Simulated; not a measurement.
**1 ML Co on Au(111), fcc site, 3 substrate layers: parallel and opposed starts**

Does 1 ML Co on Au(111), fcc site, 3 substrate layers prefer parallel or opposed moments?

Program: an electronic-structure code. Level of theory: PBE; plane-wave spin-polarised DFT, collinear, PAW, self-consistent single point; PAW set soft_1. Results are calculated unless marked as measured.

In doubt: warnings of the run leave room for a lower electronic state (step 3), so energies may not be the lowest and differences between runs may mislead.

### Step 1. Set-up

The cell holds 4 atoms: 3 Au and 1 Co. Cell: a = 2.878 Å, b = 2.878 Å, c = 20.814 Å, α = 90.0°, β = 90.0°, γ = 120.0°. pseudomorphic film on the measured substrate lattice, hard-sphere layer spacings, unrelaxed, 14 A of vacuum. Vacuum lies along c.

### Step 2. Start 1: ferro +

A self-consistent run from these starting moments shows which magnetic state they lead to.

All moments start parallel, the simplest order.

Input file input.yaml:

```yaml
crystal:
  lattice:
    - [2.877925, 0.0, 0.0]
    - [-1.438962, 2.492356, 0.0]
    - [0.0, 0.0, 20.813798]
  atoms:
    - { symbol: Au, position: [0.0, 0.0, 0.336315] }
    - { symbol: Au, position: [0.666667, 0.333333, 0.449212] }
    - { symbol: Au, position: [0.333333, 0.666667, 0.562109] }
    - { symbol: Co, position: [0.0, 0.0, 0.663685], spin: 2.0 }
magnetization:
  spin_polarized: true
kpoints:
  mp_grid: { grid: [16, 16, 1] }
hamiltonian:
  xc: pbe
  pseudopotentials: { kind: paw, paw: { folder: soft_1 } }
scf:
  occupations: { method: fermi_dirac, width: 0.1 }
checkpoint:
  write: ground.run
  compress: false
  write_wavefunctions: false
  write_every: 100000
```

On the command line:

```bash
dft run input.yaml --threads 4 --pin off --max-ram 8192MiB --backend cpu --events-out ev --progress --plain --runs-dir out
```

Numbers of over 12 decimals in the logs are rounded to 6 here.

Log:

```text
Warning: the atoms were moved onto the symmetric positions of the space group found under crystal.symmetry.tolerance 1.0e-5 (fractional; no operation is sought that the atoms, as they stand in a round, miss by more than twice it, and no atom is moved by as much as it), and the run uses the moved positions. Before a round's move an operation carried an atom to 2.88e-6 Å from where it should land, the largest such dist [...]
Engine: dft, aarch64-unknown-linux-gnu
Pseudopotentials: kind: paw
Pseudopotential: Au, paw, valence charge 19, recommended cutoff 420 eV (normal), soft_1/Au.paw
Pseudopotential: Co, paw, valence charge 17, recommended cutoff 420 eV (normal), soft_1/Co.paw
Functional definition: PBE
  parameter kappa = 0.804
  parameter beta = 0.066725
  exchange = pbe_x(kappa = kappa, mu = beta*pi^2/3)
  correlation = pbe_c(beta = beta)
Crystal: 4 atoms, lattice volume = 149.293 Å³
Basis set: ecut = 420 eV, 2913 PW (Γ)
Bands: 46, of which v1, the nominal top of the filled ones, is band 37 counted from 1 (36 counted from 0)
Symmetry: 6 space group operations
Space group: P3m1 (ITA 156), of the structure as read, at distance tolerance 5.3e-5 Å
Magnetic group: BNS 156.49 (UNI 1279), of the structure as read, at distance tolerance 5.3e-5 Å
k-points: 30 of 256 (time reversal used)
Non-local potential: Au, projectors of the file, l = 0: 3, l = 1: 2, l = 2: 2, l = 3: 1
Non-local potential: Co, projectors of the file, l = 0: 3, l = 1: 2, l = 2: 3, l = 3: 1
PAW form: soft (Blöchl's): semilocal exchange-correlation on the pseudo side does not see the compensation charge
PAW one-centre angular grid: Au, 590 points (default); XC on 64 Gauss nodes
PAW one-centre angular grid: Co, 590 points (default); XC on 64 Gauss nodes
Initial density: superposition of atomic densities (neutral atoms: chi_scale 0, normalization atom)
Starting moments: Σ|m| = 2 μB on 1 of 4 sites
Initial wavefunctions: pseudopotential atomic-orbital guess
Functional: x = pbe(κ = 0.804, μ = 0.219515), c = pbe(β = 0.066725)
SCF iter   1: F=—  HF=-44578.003464 eV  |F-HF|=—  |Δ(HF+E_count)|=         —  Δρ=3.77e-2 (↑3.10e-2 ↓3.77e-2)  dr2=2.40e1  dr2_m=3.63e-2  M=1.685 μB ∫|m|=1.822 μB  β_m=0.30  ethr=3.10e-3  ⟨swp⟩=7.9  Hψ=11766  notcnv=0  defer=36
Mixer restart at iter 1: flushing history
preconditioner: auto → LDOS  [metal: Δε(μ)=0.032 eV  Ē_g=7.771 eV  σ=0.100 eV  W_gap=0.08  n_scr=16 (ndim 8)  ℏωp=19.7 eV  f_vac=0.513  D(μ)=5.19/eV (n_scr^D=16)]
spin=Collinear: LDOS preconditioning applied to the charge; magnetization (m = ρ↑ − ρ↓) channel mixes plain (no charge-response kernel on spin).
SCF iter   2: F=—  HF=-44577.463421 eV  |F-HF|=—  |Δ(HF+E_count)|=   5.40e-1  Δρ=2.38e-2 (↑2.38e-2 ↓2.10e-2)  dr2=9.47e0  dr2_m=1.57e-2  M=1.784 μB ∫|m|=1.955 μB  β_m=0.47  ethr=3.10e-3  ⟨swp⟩=2.7  Hψ=4748  notcnv=0  defer=96
SCF iter   3: F=—  HF=-44577.708698 eV  |F-HF|=—  |Δ(HF+E_count)|=   2.45e-1  Δρ=1.00e-2 (↑1.00e-2 ↓4.66e-3)  dr2=6.22e-1  dr2_m=5.12e-2  M=1.939 μB ∫|m|=2.162 μB  β_m=0.57  ethr=3.10e-3  ⟨swp⟩=2.5  Hψ=4090  notcnv=0  defer=96
SCF iter   4: F=—  HF=-44577.842604 eV  |F-HF|=—  |Δ(HF+E_count)|=   1.34e-1  Δρ=4.62e-3 (↑4.62e-3 ↓3.08e-3)  dr2=6.03e-2  dr2_m=1.04e-3  M=1.945 μB ∫|m|=2.185 μB  β_m=0.54  ethr=8.41e-4  ⟨swp⟩=2.1  Hψ=3582  notcnv=0  defer=101
SCF iter   5: F=—  HF=-44577.852810 eV  |F-HF|=—  |Δ(HF+E_count)|=   1.02e-2  Δρ=6.80e-4 (↑6.49e-4 ↓6.80e-4)  dr2=2.73e-3  dr2_m=5.03e-5  M=1.953 μB ∫|m|=2.204 μB  β_m=0.56  ethr=8.15e-5  ⟨swp⟩=2.1  Hψ=5237  notcnv=0  defer=101
SCF iter   6: F=—  HF=-44577.853513 eV  |F-HF|=—  |Δ(HF+E_count)|=   7.03e-4  Δρ=7.07e-4 (↑2.10e-4 ↓7.07e-4)  dr2=9.61e-4  dr2_m=1.28e-4  M=1.943 μB ∫|m|=2.195 μB  β_m=0.76  ethr=3.69e-6  ⟨swp⟩=2.3  Hψ=4743  notcnv=0  defer=102
SCF iter   7: F=—  HF=-44577.854153 eV  |F-HF|=—  |Δ(HF+E_count)|=   6.40e-4  Δρ=3.34e-4 (↑1.75e-4 ↓3.34e-4)  dr2=3.11e-4  dr2_m=3.71e-5  M=1.940 μB ∫|m|=2.195 μB  β_m=0.74  ethr=1.30e-6  ⟨swp⟩=2.0  Hψ=4045  notcnv=0  defer=102
SCF iter   8: F=—  HF=-44577.854231 eV  |F-HF|=—  |Δ(HF+E_count)|=   7.78e-5  Δρ=1.61e-4 (↑7.35e-5 ↓1.61e-4)  dr2=4.54e-5  dr2_m=9.69e-6  M=1.939 μB ∫|m|=2.195 μB  β_m=0.77  ethr=4.21e-7  ⟨swp⟩=2.3  Hψ=4892  notcnv=0  defer=102
SCF iter   9: F=—  HF=-44577.854266 eV  |F-HF|=—  |Δ(HF+E_count)|=   3.48e-5  Δρ=1.07e-4 (↑3.16e-5 ↓1.07e-4)  dr2=2.51e-5  dr2_m=3.61e-6  M=1.938 μB ∫|m|=2.194 μB  β_m=0.84  ethr=6.14e-8  ⟨swp⟩=2.8  Hψ=5244  notcnv=0  defer=102
SCF iter  10: F=—  HF=-44577.854289 eV  |F-HF|=—  |Δ(HF+E_count)|=   2.29e-5  Δρ=5.80e-5 (↑4.17e-5 ↓5.80e-5)  dr2=1.83e-5  dr2_m=1.30e-6  M=1.936 μB ∫|m|=2.194 μB  β_m=0.71  ethr=3.40e-8  ⟨swp⟩=2.4  Hψ=4918  notcnv=0  defer=102
SCF iter  11: F=—  HF=-44577.854292 eV  |F-HF|=—  |Δ(HF+E_count)|=   3.59e-6  Δρ=5.48e-5 (↑2.01e-5 ↓5.48e-5)  dr2=6.56e-6  dr2_m=9.11e-7  M=1.936 μB ∫|m|=2.194 μB  β_m=0.67  ethr=2.47e-8  ⟨swp⟩=2.2  Hψ=4897  notcnv=0  defer=102
SCF iter  12: F=—  HF=-44577.854293 eV  |F-HF|=—  |Δ(HF+E_count)|=   8.68e-7  Δρ=1.27e-5 (↑1.19e-5 ↓1.27e-5)  dr2=3.24e-7  dr2_m=1.48e-7  M=1.936 μB ∫|m|=2.194 μB  β_m=0.73  ethr=8.86e-9  ⟨swp⟩=2.5  Hψ=5164  notcnv=0  defer=102
SCF iter  13: F=—  HF=-44577.854293 eV  |F-HF|=—  |Δ(HF+E_count)|=   1.14e-7  Δρ=8.35e-6 (↑4.33e-6 ↓8.35e-6)  dr2=1.75e-7  dr2_m=8.87e-9  M=1.936 μB ∫|m|=2.194 μB  β_m=0.64  ethr=4.38e-10  ⟨swp⟩=2.7  Hψ=5098  notcnv=0  defer=102
SCF iter  14: F=—  HF=-44577.854293 eV  |F-HF|=—  |Δ(HF+E_count)|=   1.76e-8  Δρ=2.43e-6 (↑1.30e-6 ↓2.43e-6)  dr2=5.55e-9  dr2_m=3.21e-9  M=1.936 μB ∫|m|=2.194 μB  β_m=0.81  ethr=2.37e-10  ⟨swp⟩=2.0  Hψ=4439  notcnv=0  defer=102
SCF iter  15: F=-44577.854293 eV  HF=-44577.854293 eV  |F-HF|=6.26e-10  |Δ(HF+E_count)|=   1.80e-8  Δρ=1.22e-6 (↑4.69e-7 ↓1.22e-6)  dr2=1.94e-9  dr2_m=7.53e-10  M=1.936 μB ∫|m|=2.194 μB  ethr=7.49e-12  ⟨swp⟩=1.0  Hψ=8548  notcnv=0
SCF 1 converged in 15 iterations: F = -44577.854293 eV  dr2 = 1.94e-9
  greatest PAW one-centre occupation: 1.002 electrons in one spin orbital (limit 2), on the Co atom at site 3 (counted from 0), in its partial waves of l = 1
SCF converged after 15 iterations
Magnetization: 1.9358 μB (37.9679 up, 36.0321 down)
Absolute magnetization: 2.1960 μB (∫|ρ↑−ρ↓|, with the PAW one-centre terms)
Spin contamination: 0.1323 ħ² per cell (⟨S²⟩ above its minimum at these occupations)
Per-site moments (μB) at R_I (Å): [(0.00384544, 1.187144), (0.000551066, 1.187144), (0.026220, 1.109202), (1.998373, 1.109202)]
Free energy (F): -44577.854293 eV
Harris-Foulkes:  -44577.854293 eV  (|F-HF|=6.26e-10)
Internal energy: -44577.729153 eV  (E = F + TS)
E sigma→0 (E₀):  -44577.791723 eV
Entropy (-TS):   -0.125140 eV (-31.285 meV/atom)
Fermi energy:    5.559436 eV
--- Per-component energies (eV) ---
  E_band       = -1934.835629
  E_kinetic    = 2021.345945
  E_local      = -87695.743688  (includes V_loc(G=0)·N_el)
  E_nonlocal   = 732.973737
  E_hartree    = 42827.345609
  E_xc         = -734.275044
  E_vxc        = -897.809763  (∫ρ·V_xc dr)
  E_paw        = -30770.617954  (= ΣΔE_a)
  E_vpaw       = -1750.298415  (= ΣTr[D̂ρ^β])
  E_aug_tail   = 0.005014  (compensation charges beyond the density's cutoff)
  E_ewald      = 29041.237229
  E_smearing   = -0.125140  (= −TS)
  E_closure    = -0.000000  (closes the sum)
  Σ components = -44577.854293   (vs F -44577.854293, Δ=0.00e0)
```

Run time: 14 s. Hardware: 4 threads of Arm Neoverse V2, shared host; peak memory 0.59 GiB.

Site moment by atom:

| atom | site moment (μB) |
| --- | --- |
| Au1 | 0.00 |
| Au2 | 0.00 |
| Au3 | 0.03 |
| Co4 | 2.00 |

The run ends ferromagnetic, with moments up to 2.00 μB.

### Step 3. Order 2, typed as antiferro q=(0,1/2,0) +−

Wavevectors q are in fractions of the reciprocal vectors of the first cell as typed.

Opposed moments come next; the k mesh has the same density, so that energies compare.

This order needs a doubled cell of 8 atoms.

input.yaml, the sections that differ from step 2:

```yaml
crystal:
  lattice:
    - [2.877925, 0.0, 0.0]
    - [-2.877924, 4.984712, 0.0]
    - [0.0, 0.0, 20.813798]
  atoms:
    - { symbol: Au, position: [0.0, 0.0, 0.336315] }
    - { symbol: Au, position: [0.0, 0.5, 0.336315] }
    - { symbol: Au, position: [0.666667, 0.1666665, 0.449212] }
    - { symbol: Au, position: [0.666667, 0.6666665, 0.449212] }
    - { symbol: Au, position: [0.333333, 0.3333335, 0.562109] }
    - { symbol: Au, position: [0.333333, 0.8333335, 0.562109] }
    - { symbol: Co, position: [0.0, 0.0, 0.663685], spin: 2.0 }
    - { symbol: Co, position: [0.0, 0.5, 0.663685], spin: -2.0 }
kpoints:
  mp_grid: { grid: [16, 8, 1] }
# magnetization, hamiltonian, scf, checkpoint: as in step 2
```

Log:

```text
[...]
Crystal: 8 atoms, lattice volume = 298.587 Å³
Basis set: ecut = 420 eV, 5849 PW (Γ)
Bands: 92, of which v1, the nominal top of the filled ones, is band 74 counted from 1 (73 counted from 0)
Symmetry: 2 space group operations
[...]
k-points: 41 of 128 (time reversal used)
[...]
Starting moments: Σ|m| = 4 μB on 2 of 8 sites
Starting magnetic order: antiferromagnet; a translation exchanges its spin sublattices: spin-degenerate at every k-point
[...]
SCF iter   1: F=—  HF=-89155.627058 eV  |F-HF|=—  |Δ(HF+E_count)|=         —  Δρ=3.66e-2 (↑3.66e-2 ↓3.66e-2)  dr2=5.05e1  dr2_m=3.26e-1  M=0.000 μB ∫|m|=3.418 μB  β_m=0.30  ethr=3.10e-3  ⟨swp⟩=6.5  Hψ=15161  notcnv=0  defer=149
[...]
SCF iter  22: F=-89155.456316 eV  HF=-89155.456316 eV  |F-HF|=3.60e-8  |Δ(HF+E_count)|=   1.14e-7  Δρ=2.25e-6 (↑2.25e-6 ↓2.25e-6)  dr2=4.31e-8  dr2_m=4.46e-9  M=0.000 μB ∫|m|=4.180 μB  ethr=6.33e-11  ⟨swp⟩=1.0  Hψ=9421  notcnv=0
SCF 1 converged in 22 iterations: F = -89155.456316 eV  dr2 = 4.31e-8
[...]
WARN: an SCF from ferromagnetic starting moments (0.00, 0.00, 0.00, 0.00, 0.00, 0.00, -2.00, -2.00 Bohr magnetons, atom by atom) was not made, by what the run has read of turns of its moments that order reads lower: the deck asks for what bars it, or types moments that do (magnetization.spin_polarized, in the input reference, names some of the keys), or the run goes by scf.lower_state_search: light, the default, which as a rule tries one only behind a close that has lost an order of both signs, or on which an open d or half-filled 4f shell of a PAW file has lost a moment that was set nearer to Hund's than to what is left; [rest of the remark cut]
SCF converged after 22 iterations
Magnetization: 0.0000 μB (74.0000 up, 74.0000 down)
Absolute magnetization: 4.1825 μB (∫|ρ↑−ρ↓|, with the PAW one-centre terms)
[...]
Per-site moments (μB) at R_I (Å): [(0.0015183, 1.187144), (-0.0015183, 1.187144), (0.000442176, 1.187143), (-0.000442176, 1.187143), (-0.025752, 1.109202), (0.025752, 1.109202), (1.918658, 1.109202), (-1.918658, 1.109202)]
Free energy (F): -89155.456316 eV
[...]
Internal energy: -89155.199980 eV  (E = F + TS)
E sigma→0 (E₀):  -89155.328148 eV
Entropy (-TS):   -0.256336 eV (-32.042 meV/atom)
Fermi energy:    5.647627 eV
[...]
```

The job ended after 57 s (4 threads; peak memory 1.6 GiB; 3.7 min of CPU time).

Site moment by atom:

| atom | site moment (μB) |
| --- | --- |
| Au1 | 0.00 |
| Au2 | 0.00 |
| Au3 | 0.00 |
| Au4 | 0.00 |
| Au5 | -0.03 |
| Au6 | 0.03 |
| Co7 | 1.92 |
| Co8 | -1.92 |

The run ends antiferromagnetic, with moments up to 1.92 μB, 31.5 meV an atom above the first run in free energy.

### Step 4. The states side by side

Lowest of the starts tried; no proof of the ground state. Ranking, by row:

| typed order | final state | order kept | energy over the lowest (meV an atom) | energy (meV a magnetic atom) | largest moment (μB) | net moment (μB a cell) | atoms |
| --- | --- | --- | --- | --- | --- | --- | --- |
| ferro + | ferromagnetic | yes | 0 | 0 | 1.998 | 1.936 | 4 |
| antiferro q=(0,1/2,0) +- | antiferromagnetic | yes | 31.53 | 126.1 | 1.919 | 0 | 8 |

### Step 5. What came out

```json
{
 "lowest state found": "ferromagnetic (typed ferro +)",
 "largest site moment in that state": "2.00 μB",
 "net moment a cell in that state": "1.94 μB",
 "next state": "antiferromagnetic, 126 meV a magnetic atom higher"
}
```

Of the runs that finished, the ferromagnetic state from the start «ferro +» lies lowest, with moments up to 2.00 μB, 126 meV a magnetic atom below the next, an antiferromagnetic state. The moments on Co change by no more than 4 % between the orders, so they keep their size.

What this leaves open: Only free energies at a smearing of 0.1 eV are compared; with states at the Fermi level the differences shift at zero width. Only 2 distinct collinear end states were compared; further patterns, canted and longer-period orders are not in the ranking.

[Logs and program files are shortened in this print: banners, set-up blocks, solver, clock and traceback lines can be left out without a mark of their own.]

[Logs are printed without paths, hosts, clocks, repeated set-up lines and the standing remarks that a program may print on its own settings, such as how far it seeks lower states.]

[Hosts, paths, dates, database ids (printed as entryN), source tags and the programs' standing remarks are cut or masked in the printed files.]

[Where a cell is said to come from a database of computed structures, the database is the Materials Project.]
